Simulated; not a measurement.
**Simulated STM of antimonene, 3 layers, AA'**

Wanted: filled- and empty-state images of antimonene, 3 layers, AA'.

Method: plane-wave DFT, r2SCAN-D4, built-in PAW, in the first sound run; inputs show where later runs differ.

## Step 1: The starting structure

The cell holds 6 atoms: 6 Sb. Its edges and angles: a = 4.120 Å, b = 4.120 Å, c = 52.950 Å, α = 90.0°, β = 90.0°, γ = 120.0°. Vacuum lies along c.

## Step 2: Relaxing the slab

The starting cell is a guess, so the in-plane lattice and the atoms are relaxed first, with the slab cut off from its images along the normal.

input.yaml

```yaml
crystal:
  lattice:
    - [4.12, 0.0, 0.0]
    - [-2.06, 3.5680246636, 0.0]
    - [0.0, 0.0, 52.9500000009]
  atoms:
    - { symbol: Sb, position: [0.6666666667, 0.3333333333, 0.3966005666] }
    - { symbol: Sb, position: [0.3333333333, 0.6666666667, 0.4277620397] }
    - { symbol: Sb, position: [0.3333333333, 0.6666666667, 0.4844192635] }
    - { symbol: Sb, position: [0.6666666667, 0.3333333333, 0.5155807365] }
    - { symbol: Sb, position: [0.6666666667, 0.3333333333, 0.5722379603] }
    - { symbol: Sb, position: [0.3333333333, 0.6666666667, 0.6033994334] }
  periodic: [true, true, false]
kpoints:
  mp_grid: { grid: [8, 8, 1] }
hamiltonian:
  xc: r2scan
  dispersion: d4
scf:
  occupations: { method: fermi_dirac, width: 0.05 }
  convergence: { dr2_threshold: 1.0e-09 }
relax:
  f_tol: 0.015
  max_steps: 90
  cell: {}
output:
  write_potential: true
  write_density: true
  volumetric_format: npy
```

Run with:

```
$ dft run input.yaml --threads 4 --pin off --max-ram 6144MiB --backend cpu --events-out ev --progress --plain --runs-dir out
```

Numbers of over 12 decimals in the logs are rounded to 6 here.

The program printed:

```text
Warning: relax.cell: scf.convergence.dr2_threshold = 1e-9 eV is looser than the 1.36704621223e-10 eV advised for a relaxation that steers and ends on the stress (1e-10 eV for each atom of the cell: 6, times the square of relax.cell.stress_2d_tol = 0.05 N/m over 20.9 Å (the atoms' height at the walk's start and 5 Å past either face), 2.387e-2 GPa, over a crystal's default 0.05). What an SCF threshold leaves in a stress goes as its square root, and in the free energy as the threshold itself, and one threshold admits the most on a small cell: [figures from the program's tests cut] Set scf.convergence.dr2_threshold to 1.36704621223e-10 eV or tighter. [rest of the remark cut]
Engine: dft, aarch64-unknown-linux-gnu
Pseudopotentials: kind: paw
Pseudopotential: Sb, paw, valence charge 15, recommended cutoff 500 eV (meta_gga), Sb.paw
Functional definition: r2SCAN
  parameter k0 = 0.174
  parameter k1 = 0.065
  parameter a1 = 4.9479
  exchange = r2scan_x(k0 = k0, k1 = k1, a1 = a1)
  correlation = r2scan_c
Crystal: 6 atoms, lattice volume = 778.379 Å³
Basis set: ecut = 500 eV, 19819 PW (Γ), exchange–correlation on 128×128×1600 points (64 copies of the dense FFT grid, shifted against one another)
Bands: 54, of which v1, the nominal top of the filled ones, is band 45 counted from 1 (44 counted from 0)
Symmetry: 12 space group operations
Space group: P-3m1 (ITA 164), of the structure as read, at distance tolerance 9.2e-5 Å
k-points: 10 of 64
Non-local potential: Sb, projectors of the file, l = 0: 2, l = 1: 2, l = 2: 2, l = 3: 2
PAW form: soft (Blöchl's): semilocal exchange-correlation on the pseudo side does not see the compensation charge
PAW frozen core: Sb, regenerated for the run's functional (the file was generated under x = pbe(κ = 0.804, μ = 0.219515), c = pbe(β = 0.066725))
PAW one-centre angular grid: Sb, 590 points (default); XC on 160 Gauss nodes
Initial density: superposition of atomic densities (neutral atoms: chi_scale 0, normalization atom), corrected by the library's trained network
Initial wavefunctions: pseudopotential atomic-orbital guess
Functional: x = r2scan, c = r2scan; τ floored in thin density (d = 2e-4 eV/Å³)
SCF iter   1: F=—  HF=-38994.109125 eV  |F-HF|=—  |Δ(HF+E_count)|=         —  Δρ=2.63e-3  dr2=3.00e-1  dr2_τ=7.03e-3  ethr=1.77e-3  ⟨swp⟩=15.4  Hψ=3304  notcnv=0  defer=6
preconditioner: auto → LDOS  [insulator: Δε(μ)=0.221 eV  Ē_g=7.886 eV  σ=0.050 eV  W_gap=0.75  n_scr=110 (ndim 8)  ℏωp=7.3 eV  f_vac=0.717  D(μ)=1.20/eV (n_scr^D=8)  ε∞_Penn≈1.9  β→1.0]
SCF iter   2: F=—  HF=-38994.133457 eV  |F-HF|=—  |Δ(HF+E_count)|=   2.43e-2  Δρ=1.37e-3  dr2=2.43e-1  dr2_τ=6.98e-4  ethr=3.34e-4  ⟨swp⟩=4.3  Hψ=994  notcnv=0  defer=18
SCF iter   3: F=—  HF=-38994.114279 eV  |F-HF|=—  |Δ(HF+E_count)|=   1.92e-2  Δρ=3.22e-4  dr2=7.65e-3  dr2_τ=3.34e-5  ethr=2.70e-4  ⟨swp⟩=3.2  Hψ=707  notcnv=0  defer=18
SCF iter   4: F=—  HF=-38994.114306 eV  |F-HF|=—  |Δ(HF+E_count)|=   2.71e-5  Δρ=1.84e-4  dr2=5.46e-4  dr2_τ=1.18e-5  ethr=8.49e-6  ⟨swp⟩=3.4  Hψ=898  notcnv=0  defer=18
SCF iter   5: F=—  HF=-38994.114186 eV  |F-HF|=—  |Δ(HF+E_count)|=   1.21e-4  Δρ=4.72e-5  dr2=1.67e-5  dr2_τ=4.22e-7  ethr=6.06e-7  ⟨swp⟩=3.2  Hψ=993  notcnv=0  defer=18
SCF iter   6: F=—  HF=-38994.114208 eV  |F-HF|=—  |Δ(HF+E_count)|=   2.26e-5  Δρ=1.95e-5  dr2=6.65e-6  dr2_τ=1.46e-7  ethr=1.86e-8  ⟨swp⟩=3.0  Hψ=1137  notcnv=0  defer=18
SCF iter   7: F=—  HF=-38994.114255 eV  |F-HF|=—  |Δ(HF+E_count)|=   4.72e-5  Δρ=5.17e-6  dr2=2.44e-7  dr2_τ=5.77e-9  ethr=7.39e-9  ⟨swp⟩=2.8  Hψ=1053  notcnv=0  defer=18
SCF iter   8: F=—  HF=-38994.114255 eV  |F-HF|=—  |Δ(HF+E_count)|=   1.45e-7  Δρ=1.64e-6  dr2=4.16e-8  dr2_τ=1.27e-9  ethr=2.71e-10  ⟨swp⟩=3.0  Hψ=1134  notcnv=0  defer=18
SCF iter   9: F=—  HF=-38994.114255 eV  |F-HF|=—  |Δ(HF+E_count)|=  1.02e-10  Δρ=4.09e-7  dr2=2.58e-9  dr2_τ=9.80e-11  ethr=4.63e-11  ⟨swp⟩=2.9  Hψ=1025  notcnv=0  defer=18
SCF iter  10: F=-38994.114255 eV  HF=-38994.114255 eV  |F-HF|=7.57e-10  |Δ(HF+E_count)|=  2.18e-11  Δρ=1.48e-7  dr2=2.50e-10  dr2_τ=1.33e-11  ethr=1.11e-12  ⟨swp⟩=12.6  Hψ=4043  notcnv=0
SCF 1 converged in 10 iterations: F = -38994.114255 eV  dr2 = 2.50e-10
  greatest PAW one-centre occupation: 0.994 electrons in one spin orbital (limit 2), on the Sb atom at site 3 (counted from 0), in its partial waves of l = 2
relax step   1: F+E_penalty+E_count = -38994.11425548 eV  Δ(F+E_penalty+E_count) = +0.000e0 eV  max|allowed force component| = 1.054e0 eV/Å  Δτ_max = 0.0000 Å  P = +0.259 N/m  Ω = 778.379 Å³  fix = [c, alpha, beta]  reactions: c +0.000 N/m  (10 SCF iters, accepted)
Crystal: 6 atoms, lattice volume = 786.611 Å³
Basis set: ecut = 500 eV, 19915 PW (Γ), exchange–correlation on 128×128×1600 points (64 copies of the dense FFT grid, shifted against one another)
Initial density: handed on by an earlier stage of this run
Initial wavefunctions: those handed on with the density
iter 1 solved again at ethr=1.92e-4 eV; its pass at ethr=3.10e-3 eV (dr2=1.73e-1 eV) is discarded
SCF iter   1: F=—  HF=-38993.229773 eV  |F-HF|=—  |Δ(HF+E_count)|=         —  Δρ=3.10e-3  dr2=1.73e-1  dr2_τ=1.28e0  ethr=1.92e-4  ⟨swp⟩=3.1  Hψ=3367  notcnv=0
preconditioner: auto → LDOS  [metal: Δε(μ)=0.051 eV  Ē_g=7.913 eV  σ=0.050 eV  W_gap=0.24  n_scr=110 (ndim 8)  ℏωp=7.3 eV  f_vac=0.714  D(μ)=2.08/eV (n_scr^D=10)  β→1.0]
SCF iter   2: F=—  HF=-38994.397116 eV  |F-HF|=—  |Δ(HF+E_count)|=    1.17e0  Δρ=2.90e-3  dr2=2.68e-1  dr2_τ=2.73e-3  ethr=1.92e-4  ⟨swp⟩=5.1  Hψ=1427  notcnv=0  defer=3
SCF iter   3: F=—  HF=-38994.355287 eV  |F-HF|=—  |Δ(HF+E_count)|=   4.18e-2  Δρ=1.19e-3  dr2=1.86e-2  dr2_τ=6.74e-5  ethr=1.92e-4  ⟨swp⟩=4.5  Hψ=1279  notcnv=0  defer=7
SCF iter   4: F=—  HF=-38994.353465 eV  |F-HF|=—  |Δ(HF+E_count)|=   1.82e-3  Δρ=4.41e-4  dr2=4.65e-3  dr2_τ=5.81e-5  ethr=2.07e-5  ⟨swp⟩=3.1  Hψ=1147  notcnv=0  defer=7
SCF iter   5: F=—  HF=-38994.352951 eV  |F-HF|=—  |Δ(HF+E_count)|=   5.13e-4  Δρ=1.86e-4  dr2=1.16e-3  dr2_τ=8.53e-6  ethr=5.17e-6  ⟨swp⟩=3.7  Hψ=1154  notcnv=0  defer=7
SCF iter   6: F=—  HF=-38994.352849 eV  |F-HF|=—  |Δ(HF+E_count)|=   1.02e-4  Δρ=6.83e-5  dr2=1.15e-4  dr2_τ=1.32e-6  ethr=1.29e-6  ⟨swp⟩=2.0  Hψ=610  notcnv=0  defer=7
SCF iter   7: F=—  HF=-38994.352835 eV  |F-HF|=—  |Δ(HF+E_count)|=   1.39e-5  Δρ=2.66e-5  dr2=1.31e-5  dr2_τ=2.09e-7  ethr=1.28e-7  ⟨swp⟩=3.0  Hψ=1128  notcnv=0  defer=7
SCF iter   8: F=—  HF=-38994.352835 eV  |F-HF|=—  |Δ(HF+E_count)|=   3.06e-7  Δρ=4.83e-6  dr2=3.73e-7  dr2_τ=1.88e-8  ethr=1.45e-8  ⟨swp⟩=3.0  Hψ=1107  notcnv=0  defer=7
[...]
relax step   8: F+E_penalty+E_count = -38994.93810075 eV  Δ(F+E_penalty+E_count) = -1.616e-2 eV  max|allowed force component| = 1.305e-2 eV/Å  Δτ_max = 0.1622 Å  P = +0.003 N/m  Ω = 765.067 Å³  energy of the carried Pulay correction = +1.424e-4 eV  fix = [c, alpha, beta]  reactions: c +0.000 N/m  (10 SCF iters, accepted)
relax step   9: F+E_penalty+E_count = -38994.93993312 eV  Δ(F+E_penalty+E_count) = -1.832e-3 eV  max|allowed force component| = 2.596e-2 eV/Å  Δτ_max = 0.0723 Å  P = -0.079 N/m  Ω = 764.761 Å³  energy of the carried Pulay correction = +1.457e-4 eV  fix = [c, alpha, beta]  reactions: c -0.000 N/m  (10 SCF iters, accepted)
relax step  10: F+E_penalty+E_count = -38994.94013341 eV  Δ(F+E_penalty+E_count) = -2.003e-4 eV  max|allowed force component| = 2.382e-2 eV/Å  Δτ_max = 0.0376 Å  P = +0.020 N/m  Ω = 764.676 Å³  energy of the carried Pulay correction = +1.466e-4 eV  fix = [c, alpha, beta]  reactions: c +0.000 N/m  (10 SCF iters, accepted)
relax step  11: F+E_penalty+E_count = -38994.94023123 eV  Δ(F+E_penalty+E_count) = -9.782e-5 eV  max|allowed force component| = 3.401e-4 eV/Å  Δτ_max = 0.0030 Å  P = +0.017 N/m  Ω = 764.094 Å³  energy of the carried Pulay correction = +1.529e-4 eV  fix = [c, alpha, beta]  reactions: c +0.000 N/m  (7 SCF iters, accepted)
Basis set: ecut = 500 eV, 19507 PW (Γ), exchange–correlation on 120×120×1600 points (64 copies of the dense FFT grid, shifted against one another)
Initial wavefunctions: pseudopotential atomic-orbital guess (no wavefunctions were taken with the density)
iter 1 solved again at ethr=5.90e-7 eV; its pass at ethr=3.10e-3 eV (dr2=5.31e-4 eV) is discarded
SCF iter   1: F=—  HF=-38994.940043 eV  |F-HF|=—  |Δ(HF+E_count)|=         —  Δρ=2.68e-6  dr2=1.94e-8  dr2_τ=9.04e-8  ethr=5.90e-7  ⟨swp⟩=5.0  Hψ=4940  notcnv=0
eigensolver tolerance schedule: the retry pair's looser diagonalisation over-reported the residual by 27435.11 of it (diagonalisation noise at an unbounded share of the residual, at the tolerance the schedule requests for it); recorded, not acted on — ethr = c·dr2/N_el stays at c = 1.0e-1
preconditioner: auto → Resta (q_TF=auto, 1.910 Å⁻¹)  ε∞=1.9  [insulator: Δε(μ)=1.231 eV  Ē_g=7.764 eV  σ=0.050 eV  W_gap=1.00  n_scr=98 (ndim 8)  ℏωp=7.4 eV  f_vac=0.675  D(μ)=0.00/eV (n_scr^D=0)  ε∞_Penn≈1.9  vacuum switching on, ρ_ref=4.4e-3 e/Å³]
SCF iter   2: F=—  HF=-38994.940095 eV  |F-HF|=—  |Δ(HF+E_count)|=   5.17e-5  Δρ=1.69e-6  dr2=1.03e-8  dr2_τ=2.25e-9  ethr=2.15e-11  ⟨swp⟩=6.0  Hψ=2101  notcnv=0
SCF iter   3: F=—  HF=-38994.940095 eV  |F-HF|=—  |Δ(HF+E_count)|=   1.45e-8  Δρ=1.02e-6  dr2=2.37e-9  dr2_τ=4.80e-10  ethr=1.14e-11  ⟨swp⟩=3.0  Hψ=1097  notcnv=0
SCF iter   4: F=—  HF=-38994.940095 eV  |F-HF|=—  |Δ(HF+E_count)|=   1.37e-8  Δρ=2.64e-7  dr2=5.23e-9  dr2_τ=3.12e-11  ethr=1.11e-12  ⟨swp⟩=16.4  Hψ=4320  notcnv=0
SCF iter   5: F=-38994.940095 eV  HF=-38994.940095 eV  |F-HF|=6.55e-11  |Δ(HF+E_count)|=  2.69e-10  Δρ=1.41e-7  dr2=1.84e-10  dr2_τ=1.68e-11  ethr=1.11e-12  ⟨swp⟩=8.0  Hψ=2989  notcnv=0
SCF 12 converged in 5 iterations: F = -38994.940095 eV  dr2 = 1.84e-10
relax step  12: F+E_penalty+E_count = -38994.94009486 eV  Δ(F+E_penalty+E_count) = +1.364e-4 eV  max|allowed force component| = 4.085e-4 eV/Å  Δτ_max = 0.0000 Å  P = +0.016 N/m  Ω = 764.094 Å³  fix = [c, alpha, beta]  reactions: c +0.000 N/m  stress off target by 1.57e-2 N/m on what of the cell is left free  SCF on the basis re-selected at this cell (its energy is not comparable with the rows above)  (5 SCF iters)
basis re-selected at this cell: Δ(F+E_penalty+E_count) = +1.364e-4 eV, ΔP = -0.002 N/m vs the last step (what re-selecting the basis moved, of the pressure what is left beyond the Pulay correction that the steps carried, after the strain that the cell walked since its last selection, with what the two solves' SCF thresholds leave and, on support functions, any second-order correction that the steps lacked; it is no measure of the basis error at this ecutwfc). The dense FFT grid was sized anew with the basis: this SCF ran on 30×30×400 points, the steps before it on 32×32×400, so part of this shift can come from that change (see relax.cell in the input reference). [rest of the remark cut]
WARN: The output density's exchange-correlation potential varies sharply where the density is thin. Do not read a vacuum level from v_tot or v_xc, or from such a field of the output density. On a cell that repeats whose density bears no net charge and no dipole along the vacuum's axis use v_es (v_loc + v_h of the components); under efield.dipole_correction with no amplitude use v_es + v_field, which holds any externa [...]
SCF converged after 5 iterations
Free energy (F): -38994.940095 eV
Harris-Foulkes:  -38994.940095 eV  (|F-HF|=6.55e-11)
Internal energy: -38994.940093 eV  (E = F + TS)
E sigma→0 (E₀):  -38994.940094 eV
Entropy (-TS):   -0.000002 eV (-0.000 meV/atom)
Fermi energy:    -4.381653 eV
--- Per-component energies (eV) ---
  E_band       = -2346.825872
  E_kinetic    = 1234.622707
  E_local      = -394172.334274  (includes V_loc(G=0)·N_el)
  E_nonlocal   = 2177.741109
  E_hartree    = 196011.866180
  E_xc         = -760.751091
  E_vxc        = -612.711296  (∫ρ·V_xc dr)
  E_paw        = -27611.254920  (= ΣΔE_a)
  E_vpaw       = -3040.290939  (= ΣTr[D̂ρ^β])
  E_aug_tail   = -0.000004  (compensation charges beyond the density's cutoff)
  E_vtau       = 42.409384  (kinetic-family band-sum trace: ∫τ·v_τ [+ j·A + Jᵃ·Aᵃ] dr)
  E_ewald      = 184122.754834
  E_disp       = -0.620856  (pairwise vdW)
  E_core_change = 3.036222  (= ΣΔE_core)
  E_smearing   = -0.000002  (= −TS)
  E_closure    = 0.000000  (closes the sum)
  Σ components = -38994.940095   (vs F -38994.940095, Δ=0.00e0)
--- Forces (eV/Å), atoms counted from 1 ---
  atom   1  Sb    -0.00000000     0.00000000     0.00021799
  atom   2  Sb     0.00000000    -0.00000000    -0.00018995
  atom   3  Sb     0.00000000    -0.00000000    -0.00040847
  atom   4  Sb    -0.00000000     0.00000000     0.00040847
  atom   5  Sb    -0.00000000     0.00000000     0.00018995
  atom   6  Sb     0.00000000    -0.00000000    -0.00021799
  max |Σ_I F_I| component: 4.16e-17 eV/Å
--- 2D stress c σ (N/m, compression-positive) ---
        0.015747      -0.000000      -0.000000
       -0.000000       0.015747      -0.000000
       -0.000000      -0.000000       0.000000
  P = ½ c Tr σ = 0.0157 N/m
--- Band table (eV; the first three rows and the last of 10) ---
  k-point 0: bands = [... 41 lower, -5.0846, -5.0661, -5.0661, -5.0558, -3.1768, -2.9187, -2.7376, -2.0990, ... 5 higher]
  k-point 1: bands = [... 41 lower, -5.4823, -5.4597, -5.4411, -5.0103, -2.8552, -2.7248, -2.6055, -1.8046, ... 5 higher]
  k-point 2: bands = [... 41 lower, -6.0925, -6.0693, -5.6288, -5.1926, -3.6675, -3.4387, -3.1786, -1.4163, ... 5 higher]
  k-point 9: bands = [... 41 lower, -7.0898, -6.9170, -6.6750, -6.4755, -3.4687, -3.2183, -2.9775, -1.8331, ... 5 higher]
  the weakly bound empty levels are not read free of the cell's end (no_gap_told)
--- Relaxed structure (11 steps of the walk, 11 accepted, 1 SCFs on fresh bases) ---
  F+E_penalty+E_count = -38994.94009486 eV   max|allowed force component| = 4.085e-4 eV/Å   (the final SCF, on the basis selected at the relaxed cell)
  cell:  # Å, volume = 764.0936 Å³
    - [4.082019, 0.0, 0]
    - [-2.041009, 3.535132, 0]
    - [0, 0, 52.9500000009]
  atoms:
    - { symbol: Sb, position: [0.666667, 0.333333, 0.371943] }
    - { symbol: Sb, position: [0.333333, 0.666667, 0.402528] }
    - { symbol: Sb, position: [0.333333, 0.666667, 0.484699] }
    - { symbol: Sb, position: [0.666667, 0.333333, 0.515301] }
    - { symbol: Sb, position: [0.666667, 0.333333, 0.597472] }
    - { symbol: Sb, position: [0.333333, 0.666667, 0.628057] }
```

It took 3.9 min on 4 threads of Arm Neoverse V1, shared host; peak memory 3 GiB; 15 min of CPU time.

Step by step:

```
step  energy less that of the first step (eV)  largest force component (eV/Å)  volume (Å³)
   1                                   0.0000                          1.0540       778.38
   2                                  -0.2386                          0.6829       786.61
   3                                  -0.4113                          0.2802       788.58
   4                                  -0.5633                          0.2506       788.99
   5                                  -0.6878                          0.1451       781.54
   6                                  -0.7679                          0.1537       768.16
   7                                  -0.8077                          0.0500       759.78
   8                                  -0.8238                          0.0131       765.07
   9                                  -0.8257                          0.0260       764.76
  10                                  -0.8259                          0.0238       764.68
  11                                  -0.8260                          0.0003       764.09
 12*                                  -0.8258                          0.0004       764.09
```

Relaxation steps marked * repeat the geometry before them on a plane-wave basis chosen anew for their cell, so energy and pressure can jump there.

The run keeps the 12 symmetry operations that it works with, so distortions that break them were not tested.

```
cell as run  before  after  change
      a (Å)   4.120  4.082  -0.9 %
      b (Å)   4.120  4.082  -0.9 %
```

The atoms that moved most (Å, along periodic axes as changes of fractional coordinates times the final cell, across vacuum about the mean position):

```
atom     dx     dy      dz  length
 Sb2  0.000  0.000  -1.336   1.336
 Sb5  0.000  0.000   1.336   1.336
 Sb6  0.000  0.000   1.306   1.306
 Sb1  0.000  0.000  -1.306   1.306
 Sb4  0.000  0.000  -0.015   0.015
 Sb3  0.000  0.000   0.015   0.015
```

The relaxed structure:

```xyz
6
Lattice="4.0820 0.0000 0.0000 -2.0410 3.5351 0.0000 0.0000 0.0000 52.9500" Properties=species:S:1:pos:R:3
Sb    2.0410    1.1784   19.6944
Sb    0.0000    2.3568   21.3139
Sb    0.0000    2.3568   25.6648
Sb    2.0410    1.1784   27.2852
Sb    2.0410    1.1784   31.6361
Sb    0.0000    2.3568   33.2556
```

The lattice constant a goes from 4.120 to 4.082 Å.

(Part 1 of 3 ends here.)

[Logs are printed without paths, hosts, clocks, repeated set-up lines and the standing remarks that a program may print on its own settings, such as how far it seeks lower states.]

[Hosts, paths, dates, database ids (printed as entryN), source tags and the programs' standing remarks are cut or masked in the printed files.]
